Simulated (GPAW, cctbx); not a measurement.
## What do these deviations say about the bonding?

MgH2, P4_2/mnm (no. 136), a = 4.5373 Å, b = 4.5373 Å, c = 2.9931 Å, α = 90.00°, β = 90.00°, γ = 90.00°.

```
atom  mult.       x       y  z
 Mg1      2       0       0  0
  H1      4  0.3039  0.3039  0
```

The structure was built from the rutile structure type, with a starting volume within about 10 % of a database entry's, and then relaxed; it need not be the stable form.

Absolute values of the static structure factors of the conventional cell from DFT (PBE, GPAW) against free spherical atoms, in electrons:

```csv
hkl,d (Å),free atoms,crystal
110,3.208,19.09,19.13
101,2.498,16.87,16.43
200,2.269,15.69,15.02
111,2.189,1.29,2.09
210,2.029,0.76,1.24
211,1.680,15.13,15.30
220,1.604,15.04,15.41
002,1.497,14.69,15.07
310,1.435,13.43,13.36
221,1.414,0.25,0.42
```

**Question.** Which way does charge move, and which reflections show it best?

Project each element's phase sum on the total phase. |F| rises if density moves to atoms that scatter in phase and falls if it moves to atoms that scatter against it; the rule is for low angles, since changes of shape take over beyond. Where all elements are in phase the terms compete, and the compactness of the donor's and the acceptor's density matters too.

| hkl | Mg in phase | H in phase | change (e) | (%) |
| --- | --- | --- | --- | --- |
| 110 | +2.0 | +0.4 | +0.04 | +0.2 |
| 101 | +2.0 | -1.3 | -0.44 | -2.6 |
| 200 | +2.0 | -3.1 | -0.67 | -4.3 |
| 111 | 0.0 | +3.6 | +0.80 | +62.1 |
| 210 | 0.0 | +2.4 | +0.48 | +62.7 |
| 211 | +2.0 | +1.0 | +0.17 | +1.2 |
| 220 | +2.0 | +2.4 | +0.37 | +2.4 |
| 002 | +2.0 | +4.0 | +0.38 | +2.6 |

Low-angle reflections that set elements apart and change by more than 0.05 e: 101, 200, 111 and 210 (110 hardly moves and tells little). The signs fit a gain of density on H and a loss on Mg. The best witness is 210, +62.7 %, where H enters with +2.4. The real-space density agrees: Voronoi charges Mg +0.29, H -0.14 e. The shortest bond, Mg–H, has Δρ = 0.00 e/Å³ at its midpoint, low for a shared bond; with the charge transfer this is a polar contact.

Measured cost of the runs behind these results (MgH2), on shared hosts:

| program | run | level | atoms | k-mesh | cutoff | hardware | wall time |
| --- | --- | --- | --- | --- | --- | --- | --- |
| GPAW | relaxation | PBE | 6 | 6×4×4 | 670 eV | 4 MPI ranks of Arm Neoverse V2 | 35 s |
| GPAW | SCF and density | PBE | 6 | 8×5×5 | 550 eV | 4 MPI ranks of Arm Neoverse V2 | 7.8 s |
| cctbx | structure factors | – | – | – | – | 1 thread of Arm Neoverse V2 | 0.71 s |

Each time is that of one step. Some steps read the files of earlier runs, which need not all be listed here.

[Outputs are excerpts: Python notices, other lines and further rows are left out; steps that failed or that the build refused (PBEsol, TPSS) are not shown.]

[Logs are printed without paths, hosts, clocks, repeated set-up lines and the standing remarks that a program may print on its own settings, such as how far it seeks lower states.]
